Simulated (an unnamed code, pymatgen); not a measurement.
# Co3BiC2, a series: Mg in place of Co

Space group P6/mmm (no. 191), a = 5.0754 Å, c = 2.8345 Å.

| site | atom | x | y | z |
| --- | --- | --- | --- | --- |
| 1a | Bi | 0 | 0 | 0 |
| 3g | Co | 0 | 1/2 | 1/2 |
| 2c | C | 2/3 | 1/3 | 0 |

A made-up structure: cell and coordinates come from a PBEsol relaxation of a made-up starting structure.

Calculated pattern (pymatgen): kinematic powder X-ray diffraction, neutral independent atoms without anomalous dispersion, Lorentz-polarisation factor of an unpolarised beam without monochromator, no thermal factor.

Radiation: Cu Kα (mean) X-rays, λ = 1.54184 Å; lines of intensity 0.5 or more. Sites are counted in the order of the table. The series: Mg in place of Co, at the fixed cell. At x = 0.5 the mixed sites hold 0.5 Co, 0.5 Mg (multiplicity 3), and the other members scale with x.

Line positions don't change along the series; relative intensities do.

```csv
2θ (°),hkl,x = 0,0.05,0.1,0.5
20.20,100,58.5,61.1,63.7,88.8
31.56,001,0.7,0.9,1.1,4.2
35.37,110,24.5,25.4,26.3,34.9
37.76,101,100.0,100.0,100.0,100.0
41.07,200,86.4,85.2,84.0,73.7
48.13,111,61.8,61.9,62.0,63.0
52.70,201,<0.5,<0.5,0.6,3.6
55.30,210,10.0,10.4,10.8,14.5
63.49,300,4.6,4.8,5.0,6.5
65.08,211,41.6,41.6,41.7,42.1
65.91,002,7.8,7.7,7.7,6.9
69.71,102,5.4,5.6,5.8,7.7
72.64,301,17.9,17.9,18.0,18.4
74.83,220,16.1,16.0,15.8,14.4
77.08,112,5.6,5.8,5.9,7.7
78.45,310,4.0,4.2,4.3,5.8
```

Among lines that reach an intensity of 2 and stay in both lists, at x = 0.5 001 rises most in proportion (0.7 to 4.2) and 200 falls most (86.4 to 73.7). Each list is scaled to its own strongest line, so a change of that line moves all others; ratios of lines are what counts.

The contrast between Co and Mg is 15 electrons for X-rays and 2.88 fm for neutrons (2.49 and 5.375 fm).

The same ends with neutrons of λ = 1.225 Å (no thermal factor), 2θ from 10° to 75°, the lines of either list (24 at most); a dash means under 1:

```
2θ (°)  hkl  x = 0    0.5
 16.02  100      -    1.6
 24.96  001   12.7    5.5
 27.93  110   55.5   42.4
 29.80  101    5.0    7.9
 32.37  200    9.8   18.8
 37.80  111  100.0  100.0
 41.30  201    4.5   12.6
 49.42  300   19.8   15.1
 50.60  211    3.9    6.1
 51.21  002   14.3   16.7
 56.15  301   50.8   50.8
 57.73  220   35.3   41.5
 59.34  112   29.5   22.5
 61.89  202    6.5   12.4
 63.86  221   14.6    6.3
 66.31  311    2.6    4.0
 67.75  400    2.9    5.4
 73.43  401    1.8    5.1
 73.92  302   21.7   16.6
```

Wall times in the study that this comes from, which may hold more runs than are used here (Co3BiC2), all on 4 threads of Arm Neoverse V2, shared host:

| program | run | level | atoms | k-mesh | cutoff | runs | wall time |
| --- | --- | --- | --- | --- | --- | --- | --- |
| pymatgen | X-ray powder pattern | – | – | – | – | 3 | 1.1 to 1.2 s each |
| pymatgen | neutron powder pattern | – | – | – | – | 2 | 1.1 to 1.2 s each |
| unnamed code | cell relaxation | PBEsol, spin-polarised | 6 | 6×6×8 | 420 eV | 1 | 41 s |

[Logs are printed without paths, hosts, clocks, repeated set-up lines and the standing remarks that a program may print on its own settings, such as how far it seeks lower states.]

[A formula made up here can match a known compound.]
